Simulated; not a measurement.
# Dielectric response of CaF2 (111) films, part 3 of 6

Aim: the electronic and static ε of fluorite CaF2 (111) from films of several thicknesses in a field.

Plane-wave DFT, PBEsol, built-in PAW.

So far. Step 9 (Response with the atoms relaxed, 6 atoms, units 2): The induced dipole is that of a conductor 6.06 Å thick. Step 10 (Relaxing the film, 9 atoms, units 3): The gap is 6.74 eV, with the valence edge 8.02 eV and the conduction edge 1.28 eV under the upper vacuum level.

## 11. The relaxed film, single point, 9 atoms, units 3

The next thickness, treated alike, so that differences show the interior and the faces cancel.

input.yaml reads:

```yaml
crystal:
  lattice:
    - [3.8608030283, -2.9e-09, 0.0]
    - [-1.9304015116, 3.3435535029, 0.0]
    - [0.0, 0.0, 25.8808311744]
  atoms:
    - { symbol: F, position: [0.6666666667, 0.3333333333, 0.3502572693] }
    - { symbol: Ca, position: [0.3333333333, 0.6666666667, 0.3804577485] }
    - { symbol: F, position: [0.0, 0.0, 0.4103655438] }
    - { symbol: F, position: [0.3333333333, 0.6666666667, 0.469960457] }
    - { symbol: Ca, position: [0.0, 0.0, 0.5] }
    - { symbol: F, position: [0.6666666667, 0.3333333333, 0.5300395423] }
    - { symbol: F, position: [0.0, 0.0, 0.5896344561] }
    - { symbol: Ca, position: [0.6666666667, 0.3333333333, 0.6195422519] }
    - { symbol: F, position: [0.3333333333, 0.6666666667, 0.6497427311] }
kpoints:
  mp_grid: { grid: [12, 12, 1] }
hamiltonian:
  xc: pbesol
scf:
  occupations: { method: fixed }
  convergence: { dr2_threshold: 1.0e-09 }
efield:
  axis: 3
  dipole_correction: true
  ramp_position: 0.97
  ramp_width: 0.06
output:
  eigenvalues: true
  write_potential: true
  write_density: true
  volumetric_format: npy
  elf: true
```

Run with:

```console
> dft run input.yaml --threads 4 --pin off --max-ram 16384MiB --backend cpu --events-out ev --progress --plain --runs-dir out
```

Numbers of over 12 decimals in the logs are rounded to 6 here.

The program printed:

```text
[...]
Crystal: 9 atoms, lattice volume = 334.091 Å³
Basis set: ecut = 420 eV, 6591 PW (Γ)
Bands: 45, of which v1, the nominal top of the filled ones, is band 36 counted from 1 (35 counted from 0)
Symmetry: 6 space group operations
k-points: 19 of 144 (time reversal used)
[...]
k-point 1: bands = [... 32 lower, -4.1569, -4.1236, -4.1062, -4.0967, 2.9748, 3.1549, 4.1103, 4.4634, ... 5 higher]
  k-point 2: bands = [... 32 lower, -4.1520, -4.1183, -4.0954, -4.0895, 3.3082, 3.4372, 4.3988, 4.6670, ... 5 higher]
  k-point 18: bands = [... 32 lower, -4.1367, -4.1314, -3.9532, -3.9532, 4.4899, 4.4899, 4.9215, 4.9504, ... 5 higher]
[key lines of the parts left out:]
SCF converged after 9 iterations
Free energy (F): -10201.950212 eV
Fermi energy:    -3.882489 eV
Dipole field:    D = 0.000000 V/Å  (p = 0.000000 e·Å, saw-weighted, corrected)
Work function:   Φ+ = 8.0157 eV   Φ− = 8.0157 eV
```

Run time: 9.7 s. Hardware: 4 threads of Arm Neoverse V1, shared host; peak memory 0.8 GiB; 38 s of CPU time.

The gap is 6.73 eV, with the valence edge 8.02 eV and the conduction edge 1.28 eV under the upper vacuum level.

## 12. Single point, 9 atoms, units 3, field 0.05 V/Å

input.yaml: that of step 11 with these lines changed.

```diff
@@ -21,3 +21,3 @@
   occupations: { method: fixed }
-  convergence: { dr2_threshold: 1.0e-09 }
+  convergence: { dr2_threshold: 1.0e-10 }
 efield:
@@ -27,4 +27,4 @@
   ramp_width: 0.06
+  amplitude: 0.05
 output:
-  eigenvalues: true
   write_potential: true
@@ -32,2 +32 @@
   volumetric_format: npy
-  elf: true
```

The program printed:

```text
[...]
Crystal: 9 atoms, lattice volume = 334.091 Å³
Basis set: ecut = 420 eV, 6591 PW (Γ)
Bands: 45, of which v1, the nominal top of the filled ones, is band 36 counted from 1 (35 counted from 0)
Symmetry: 6 space group operations
k-points: 19 of 144 (time reversal used)
[...]
k-point 0: bands = [... 32 lower, -4.1897, -4.1453, -4.0442, -4.0442, 2.7920, 3.1056, 3.9397, 4.3079, ... 5 higher]
  k-point 1: bands = [... 32 lower, -4.1988, -4.1178, -4.0530, -4.0521, 2.9088, 3.2126, 4.0435, 4.3922, ... 5 higher]
  k-point 2: bands = [... 32 lower, -4.1879, -4.0948, -4.0793, -4.0269, 3.2252, 3.5130, 4.3396, 4.5908, ... 5 higher]
  k-point 18: bands = [... 32 lower, -4.1144, -4.0759, -4.0178, -3.8818, 4.4585, 4.5190, 4.8595, 5.0119, ... 5 higher]
[key lines of the parts left out:]
SCF converged after 13 iterations
Free energy (F): -10201.950700 eV
Fermi energy:    -3.836482 eV
Dipole field:    D = 0.010587 V/Å  (p = 0.019547 e·Å, saw-weighted, corrected)
```

Elapsed: 12 s, on 4 threads; peak memory 0.78 GiB; 46 s of CPU time.

The dipole is 0.0195 e·Å, and the gap on the mesh 6.628 eV.

## 13. Single point, 9 atoms, units 3, field -0.05 V/Å

input.yaml: that of step 12 with these lines changed.

```diff
@@ -27,3 +27,3 @@
   ramp_width: 0.06
-  amplitude: 0.05
+  amplitude: -0.05
 output:
```

The program printed:

```text
[...]
Crystal: 9 atoms, lattice volume = 334.091 Å³
Basis set: ecut = 420 eV, 6591 PW (Γ)
Bands: 45, of which v1, the nominal top of the filled ones, is band 36 counted from 1 (35 counted from 0)
Symmetry: 6 space group operations
k-points: 19 of 144 (time reversal used)
[...]
k-point 0: bands = [... 32 lower, -4.1897, -4.1453, -4.0442, -4.0442, 2.7920, 3.1056, 3.9397, 4.3079, ... 5 higher]
  k-point 1: bands = [... 32 lower, -4.1988, -4.1178, -4.0530, -4.0521, 2.9088, 3.2126, 4.0435, 4.3922, ... 5 higher]
  k-point 2: bands = [... 32 lower, -4.1879, -4.0948, -4.0793, -4.0269, 3.2252, 3.5130, 4.3396, 4.5908, ... 5 higher]
  k-point 18: bands = [... 32 lower, -4.1144, -4.0759, -4.0178, -3.8818, 4.4585, 4.5190, 4.8595, 5.0119, ... 5 higher]
[key lines of the parts left out:]
SCF converged after 13 iterations
Free energy (F): -10201.950700 eV
Fermi energy:    -3.836482 eV
Dipole field:    D = -0.010587 V/Å  (p = -0.019547 e·Å, saw-weighted, corrected)
```

Wall time 12 s (4 threads); peak memory 0.78 GiB; 47 s of CPU time.

The dipole is -0.0195 e·Å, and the gap on the mesh 6.628 eV.

## 14. Response with the atoms held, 9 atoms, units 3

This step: plane-wave DFT, PBEsol, built-in PAW; response to a field along the normal, atoms held.

Local field over the applied field, running mean. From the potentials at -0.05 and 0.05 V/Å; running mean over 3.152 Å, taken twice. Table of local field over applied field by z:

| z (Å) | local field over applied field |
| --- | --- |
| 5 | 0.995 |
| 6 | 0.967 |
| 7 | 0.883 |
| 8 | 0.743 |
| 9 | 0.588 |
| 10 | 0.479 |
| 11 | 0.433 |
| 12 | 0.426 |
| 13 | 0.426 |
| 14 | 0.426 |
| 15 | 0.436 |
| 16 | 0.488 |
| 17 | 0.605 |
| 18 | 0.761 |
| 19 | 0.897 |
| 20 | 0.973 |
| 21 | 0.996 |

The induced dipole is that of a conductor 5.48 Å thick.

## 15. Relaxation, 12 atoms, units 4

This step: plane-wave DFT, PBEsol, built-in PAW.

System of this step: CaF2 (111), 4 units. The cell holds 12 atoms: 8 F and 4 Ca. Cell: a = 3.861 Å, b = 3.861 Å, c = 29.033 Å, α = 90.0°, β = 90.0°, γ = 120.0°. It derives from CaF2 (fluorite CaF2). Vacuum lies along c.

The next thickness, treated alike, so that differences show the interior and the faces cancel.

input.yaml reads:

```yaml
crystal:
  lattice:
    - [3.86080303, 0.0, 0.0]
    - [-1.93040151, 3.3435535, 0.0]
    - [0.0, 0.0, 29.0331636442]
  atoms:
    - { symbol: F, position: [0.66666667, 0.33333333, 0.3099903307] }
    - { symbol: Ca, position: [0.33333333, 0.66666667, 0.3371345692] }
    - { symbol: F, position: [0.0, 0.0, 0.3642788077] }
    - { symbol: F, position: [0.33333333, 0.66666667, 0.4185672846] }
    - { symbol: Ca, position: [0.0, 0.0, 0.4457115231] }
    - { symbol: F, position: [0.66666667, 0.33333333, 0.4728557615] }
    - { symbol: F, position: [0.0, 0.0, 0.5271442385] }
    - { symbol: Ca, position: [0.66666667, 0.33333333, 0.5542884769] }
    - { symbol: F, position: [0.33333333, 0.66666667, 0.5814327154] }
    - { symbol: F, position: [0.66666667, 0.33333333, 0.6357211923] }
    - { symbol: Ca, position: [0.33333333, 0.66666667, 0.6628654308] }
    - { symbol: F, position: [0.0, 0.0, 0.6900096693] }
kpoints:
  mp_grid: { grid: [12, 12, 1] }
hamiltonian:
  xc: pbesol
scf:
  occupations: { method: fixed }
  convergence: { dr2_threshold: 1.0e-09 }
efield:
  axis: 3
  dipole_correction: true
  ramp_position: 0.97
  ramp_width: 0.06
relax:
  f_tol: 0.003
  max_steps: 100
output:
  write_potential: true
  write_density: true
  volumetric_format: npy
```

The program printed:

```text
[...]
Crystal: 12 atoms, lattice volume = 374.783 Å³
Basis set: ecut = 420 eV, 7381 PW (Γ), exchange–correlation on 54×54×400 points (8 copies of the dense FFT grid, shifted against one another)
Bands: 60, of which v1, the nominal top of the filled ones, is band 48 counted from 1 (47 counted from 0)
Symmetry: 6 space group operations
[...]
- { symbol: Ca, position: [0, 0, 0.446442] }
    - { symbol: F, position: [0.666667, 0.333333, 0.472983] }
    - { symbol: F, position: [0, 0, 0.527017] }
    - { symbol: Ca, position: [0.666667, 0.333333, 0.553558] }
    - { symbol: F, position: [0.333333, 0.666667, 0.580334] }
    - { symbol: F, position: [0.666667, 0.333333, 0.633404] }
    - { symbol: Ca, position: [0.333333, 0.666667, 0.660078] }
    - { symbol: F, position: [0, 0, 0.686999] }
[key lines of the parts left out:]
SCF converged after 6 iterations
Free energy (F): -13602.835719 eV
Fermi energy:    -3.111659 eV
Dipole field:    D = -0.000000 V/Å  (p = -0.000000 e·Å, saw-weighted, corrected)
Work function:   Φ+ = 8.0273 eV   Φ− = 8.0273 eV
```

Wall time 50 s (4 threads); peak memory 0.92 GiB; 3.3 min of CPU time.

Relaxation path:

| step | energy less that of the first step (eV) | largest force component (eV/Å) |
| --- | --- | --- |
| 1 | 0.0000 | 0.1615 |
| 2 | -0.0132 | 0.0783 |
| 3 | -0.0162 | 0.0136 |
| 4 | -0.0162 | 0.0082 |
| 5 | -0.0162 | 0.0003 |

Forces are held to the 6 operations that the run works with; a distortion that breaks them can't arise in this run.

The atoms that moved most (Å):

| atom | dx | dy | dz | length |
| --- | --- | --- | --- | --- |
| F12 | 0.000 | 0.000 | -0.087 | 0.087 |
| F1 | 0.000 | 0.000 | 0.087 | 0.087 |
| Ca11 | 0.000 | 0.000 | -0.081 | 0.081 |
| Ca2 | 0.000 | 0.000 | 0.081 | 0.081 |
| F10 | 0.000 | 0.000 | -0.067 | 0.067 |
| F3 | 0.000 | 0.000 | 0.067 | 0.067 |
| F9 | 0.000 | 0.000 | -0.032 | 0.032 |
| F4 | 0.000 | 0.000 | 0.032 | 0.032 |

The relaxation took 5 steps and lowered the energy by 0.016 eV; the largest force on the free atoms ends at 3.1e-4 eV/Å.

The gap is 6.78 eV, with the valence edge 8.03 eV and the conduction edge 1.25 eV under the upper vacuum level.

## 16. The relaxed film, single point, 12 atoms, units 4

The next thickness, treated alike, so that differences show the interior and the faces cancel.

input.yaml reads:

```yaml
crystal:
  lattice:
    - [3.8608030283, -2.9e-09, 0.0]
    - [-1.9304015116, 3.3435535029, 0.0]
    - [0.0, 0.0, 29.0331636442]
  atoms:
    - { symbol: F, position: [0.6666666667, 0.3333333333, 0.3130010109] }
    - { symbol: Ca, position: [0.3333333333, 0.6666666667, 0.339922158] }
    - { symbol: F, position: [0.0, 0.0, 0.3665960704] }
    - { symbol: F, position: [0.3333333333, 0.6666666667, 0.4196658788] }
    - { symbol: Ca, position: [0.0, 0.0, 0.4464418973] }
    - { symbol: F, position: [0.6666666667, 0.3333333333, 0.4729829184] }
    - { symbol: F, position: [0.0, 0.0, 0.5270170835] }
    - { symbol: Ca, position: [0.6666666667, 0.3333333333, 0.5535581026] }
    - { symbol: F, position: [0.3333333333, 0.6666666667, 0.5803341208] }
    - { symbol: F, position: [0.6666666667, 0.3333333333, 0.6334039292] }
    - { symbol: Ca, position: [0.3333333333, 0.6666666667, 0.6600778417] }
    - { symbol: F, position: [0.0, 0.0, 0.6869989884] }
kpoints:
  mp_grid: { grid: [12, 12, 1] }
hamiltonian:
  xc: pbesol
scf:
  occupations: { method: fixed }
  convergence: { dr2_threshold: 1.0e-09 }
efield:
  axis: 3
  dipole_correction: true
  ramp_position: 0.97
  ramp_width: 0.06
output:
  eigenvalues: true
  write_potential: true
  write_density: true
  volumetric_format: npy
```

The program printed:

```text
[...]
Crystal: 12 atoms, lattice volume = 374.783 Å³
Basis set: ecut = 420 eV, 7381 PW (Γ)
Bands: 60, of which v1, the nominal top of the filled ones, is band 48 counted from 1 (47 counted from 0)
Symmetry: 6 space group operations
k-points: 19 of 144 (time reversal used)
[...]
k-point 1: bands = [... 44 lower, -3.3493, -3.3409, -3.3288, -3.3286, 3.7887, 3.8774, 4.6779, 5.1185, ... 8 higher]
  k-point 2: bands = [... 44 lower, -3.3776, -3.3504, -3.3225, -3.3075, 4.1191, 4.1756, 5.0085, 5.3833, ... 8 higher]
  k-point 18: bands = [... 44 lower, -3.3564, -3.3394, -3.1692, -3.1692, 5.2248, 5.2896, 5.2896, 5.7182, ... 8 higher]
[key lines of the parts left out:]
SCF converged after 9 iterations
Free energy (F): -13602.836443 eV
Fermi energy:    -3.111839 eV
Dipole field:    D = -0.000000 V/Å  (p = -0.000000 e·Å, saw-weighted, corrected)
Work function:   Φ+ = 8.0277 eV   Φ− = 8.0277 eV
```

Run time: 18 s. Hardware: 4 threads; peak memory 0.98 GiB.

The gap is 6.78 eV, with the valence edge 8.03 eV and the conduction edge 1.25 eV under the upper vacuum level.

## 17. Atoms held, 12 atoms, units 4, field 0.05 V/Å

input.yaml: that of step 16 with these lines changed.

```diff
@@ -24,3 +24,3 @@
   occupations: { method: fixed }
-  convergence: { dr2_threshold: 1.0e-09 }
+  convergence: { dr2_threshold: 1.0e-10 }
 efield:
@@ -30,4 +30,4 @@
   ramp_width: 0.06
+  amplitude: 0.05
 output:
-  eigenvalues: true
   write_potential: true
```

The program printed:

```text
[...]
Crystal: 12 atoms, lattice volume = 374.783 Å³
Basis set: ecut = 420 eV, 7381 PW (Γ)
Bands: 60, of which v1, the nominal top of the filled ones, is band 48 counted from 1 (47 counted from 0)
Symmetry: 6 space group operations
k-points: 19 of 144 (time reversal used)
[...]
k-point 0: bands = [... 44 lower, -3.4276, -3.3342, -3.2306, -3.2306, 3.5556, 3.8690, 4.5342, 4.8816, ... 8 higher]
  k-point 1: bands = [... 44 lower, -3.4344, -3.3135, -3.2395, -3.2367, 3.6699, 3.9860, 4.6517, 4.9765, ... 8 higher]
  k-point 2: bands = [... 44 lower, -3.4221, -3.2949, -3.2665, -3.2110, 3.9808, 4.3056, 4.9807, 5.2449, ... 8 higher]
  k-point 18: bands = [... 44 lower, -3.3291, -3.2656, -3.2489, -3.0648, 5.2224, 5.2233, 5.3551, 5.6101, ... 8 higher]
[key lines of the parts left out:]
SCF converged after 13 iterations
Free energy (F): -13602.837089 eV
Fermi energy:    -3.022989 eV
Dipole field:    D = 0.012486 V/Å  (p = 0.025860 e·Å, saw-weighted, corrected)
```

The job ended after 20 s (4 threads; peak memory 0.97 GiB; 77 s of CPU time).

The dipole is 0.0259 e·Å, and the gap on the mesh 6.579 eV.

## 18. Single point, 12 atoms, units 4, field -0.05 V/Å

input.yaml: that of step 17 with these lines changed.

```diff
@@ -30,3 +30,3 @@
   ramp_width: 0.06
-  amplitude: 0.05
+  amplitude: -0.05
 output:
```

The program printed:

```text
[...]
Crystal: 12 atoms, lattice volume = 374.783 Å³
Basis set: ecut = 420 eV, 7381 PW (Γ)
Bands: 60, of which v1, the nominal top of the filled ones, is band 48 counted from 1 (47 counted from 0)
Symmetry: 6 space group operations
k-points: 19 of 144 (time reversal used)
[...]
k-point 0: bands = [... 44 lower, -3.4276, -3.3342, -3.2306, -3.2306, 3.5556, 3.8690, 4.5342, 4.8816, ... 8 higher]
  k-point 1: bands = [... 44 lower, -3.4344, -3.3135, -3.2395, -3.2367, 3.6699, 3.9860, 4.6517, 4.9765, ... 8 higher]
  k-point 2: bands = [... 44 lower, -3.4221, -3.2949, -3.2665, -3.2110, 3.9808, 4.3056, 4.9807, 5.2449, ... 8 higher]
  k-point 18: bands = [... 44 lower, -3.3291, -3.2656, -3.2489, -3.0648, 5.2224, 5.2233, 5.3551, 5.6101, ... 8 higher]
[key lines of the parts left out:]
SCF converged after 13 iterations
Free energy (F): -13602.837089 eV
Fermi energy:    -3.022989 eV
Dipole field:    D = -0.012486 V/Å  (p = -0.025860 e·Å, saw-weighted, corrected)
```

Run time: 20 s. Hardware: 4 threads; peak memory 0.97 GiB; 77 s of CPU time.

The dipole is -0.0259 e·Å, and the gap on the mesh 6.579 eV.

## 19. Response with the atoms held, 12 atoms, units 4

This step: plane-wave DFT, PBEsol, built-in PAW; response to a field along the normal, atoms held.

Local field over the applied field, running mean. From the potentials at -0.05 and 0.05 V/Å; running mean over 3.152 Å, taken twice. The local field over applied field by z:

z (Å), local field over applied field and a bar from the least value:
```
      4.5      0.999 ##############################
      5.0      0.995 ##############################
      5.5      0.987 #############################
      6.0      0.968 ############################
      6.5      0.935 ###########################
      7.0      0.886 ########################
      7.5      0.822 #####################
      8.0      0.746 #################
      8.5      0.666 #############
      9.0      0.591 #########
      9.5      0.528 #####
     10.0      0.480 ###
     10.5      0.450 #
     11.0      0.433 
     11.5      0.426 
     12.0      0.426 
     12.5      0.427 
     13.0      0.429 
     13.5      0.430 
     14.0      0.431 
     14.5      0.431 
     15.0      0.431 
     15.5      0.430 
     16.0      0.429 
     16.5      0.427 
     17.0      0.426 
     17.5      0.426 
     18.0      0.432 
     18.5      0.448 #
     19.0      0.478 ###
     19.5      0.524 #####
     20.0      0.586 ########
     20.5      0.661 ############
     21.0      0.741 #################
     21.5      0.817 ####################
     22.0      0.882 ########################
     22.5      0.933 ###########################
     23.0      0.966 ############################
     23.5      0.986 #############################
     24.0      0.995 ##############################
     24.5      0.998 ##############################
```

The induced dipole is that of a conductor 7.25 Å thick.

## 20. Relaxing in the field, 12 atoms, units 4, field 0.05 V/Å

This step: plane-wave DFT, PBEsol, built-in PAW.

The same pair of relaxations in the field for this thickness.

input.yaml: that of step 18 with these lines changed.

```diff
@@ -30,3 +30,6 @@
   ramp_width: 0.06
-  amplitude: -0.05
+  amplitude: 0.05
+relax:
+  f_tol: 0.0006
+  max_steps: 70
 output:
```

The program printed:

```text
[...]
Crystal: 12 atoms, lattice volume = 374.783 Å³
Basis set: ecut = 420 eV, 7381 PW (Γ), exchange–correlation on 54×54×400 points (8 copies of the dense FFT grid, shifted against one another)
Bands: 60, of which v1, the nominal top of the filled ones, is band 48 counted from 1 (47 counted from 0)
Symmetry: 6 space group operations
k-points: 19 of 144 (time reversal used)
[...]
- { symbol: Ca, position: [0, 0, 0.446530] }
    - { symbol: F, position: [0.666667, 0.333333, 0.472958] }
    - { symbol: F, position: [0, 0, 0.526993] }
    - { symbol: Ca, position: [0.666667, 0.333333, 0.553648] }
    - { symbol: F, position: [0.333333, 0.666667, 0.580317] }
    - { symbol: F, position: [0.666667, 0.333333, 0.633380] }
    - { symbol: Ca, position: [0.333333, 0.666667, 0.660164] }
    - { symbol: F, position: [0, 0, 0.686890] }
[key lines of the parts left out:]
SCF converged after 5 iterations
Free energy (F): -13602.836745 eV
Fermi energy:    -3.094344 eV
Dipole field:    D = 0.019808 V/Å  (p = 0.041025 e·Å, saw-weighted, corrected)
```

It took 41 s on 4 threads; peak memory 0.9 GiB.

Hardly anything moved in the relaxation; the energy changed by under 0.2 meV an atom.

The relaxation took 4 steps and lowered the energy by 3.8e-4 eV; the largest force on the free atoms ends at 1.8e-4 eV/Å.

The dipole is 0.0410 e·Å, and the gap on the mesh 6.732 eV.

## 21. Field on, atoms free, 12 atoms, units 4, field -0.05 V/Å

The opposite sign, again from the field-free geometry; the difference of the two cancels what relaxes without a field.

input.yaml: that of step 20 with these lines changed.

```diff
@@ -30,3 +30,3 @@
   ramp_width: 0.06
-  amplitude: 0.05
+  amplitude: -0.05
 relax:
```

The program printed:

```text
[...]
Crystal: 12 atoms, lattice volume = 374.783 Å³
Basis set: ecut = 420 eV, 7381 PW (Γ), exchange–correlation on 54×54×400 points (8 copies of the dense FFT grid, shifted against one another)
Bands: 60, of which v1, the nominal top of the filled ones, is band 48 counted from 1 (47 counted from 0)
Symmetry: 6 space group operations
k-points: 19 of 144 (time reversal used)
[...]
- { symbol: Ca, position: [0, 0, 0.446352] }
    - { symbol: F, position: [0.666667, 0.333333, 0.473007] }
    - { symbol: F, position: [0, 0, 0.527042] }
    - { symbol: Ca, position: [0.666667, 0.333333, 0.553470] }
    - { symbol: F, position: [0.333333, 0.666667, 0.580353] }
    - { symbol: F, position: [0.666667, 0.333333, 0.633427] }
    - { symbol: Ca, position: [0.333333, 0.666667, 0.659991] }
    - { symbol: F, position: [0, 0, 0.687109] }
[key lines of the parts left out:]
SCF converged after 5 iterations
Free energy (F): -13602.836745 eV
Fermi energy:    -3.094344 eV
Dipole field:    D = -0.019808 V/Å  (p = -0.041025 e·Å, saw-weighted, corrected)
```

Elapsed: 43 s, on 4 threads; peak memory 0.89 GiB; 2.8 min of CPU time.

Hardly anything moved in the relaxation; the energy changed by under 0.2 meV an atom.

The relaxation took 4 steps and lowered the energy by 3.8e-4 eV; the largest force on the free atoms ends at 1.8e-4 eV/Å.

The dipole is -0.0410 e·Å, and the gap on the mesh 6.732 eV.

(Continued in part 4 of 6.)

[Logs are printed without paths, hosts, clocks, repeated set-up lines and the standing remarks that a program may print on its own settings, such as how far it seeks lower states.]

[Hosts, paths, dates, database ids (printed as entryN), source tags and the programs' standing remarks are cut or masked in the printed files.]

[Maps of the electrostatic potential energy from the program leave out the sawtooth potential of an applied field or a dipole correction, so their vacuum need not be flat; planar profiles and work functions include it.]
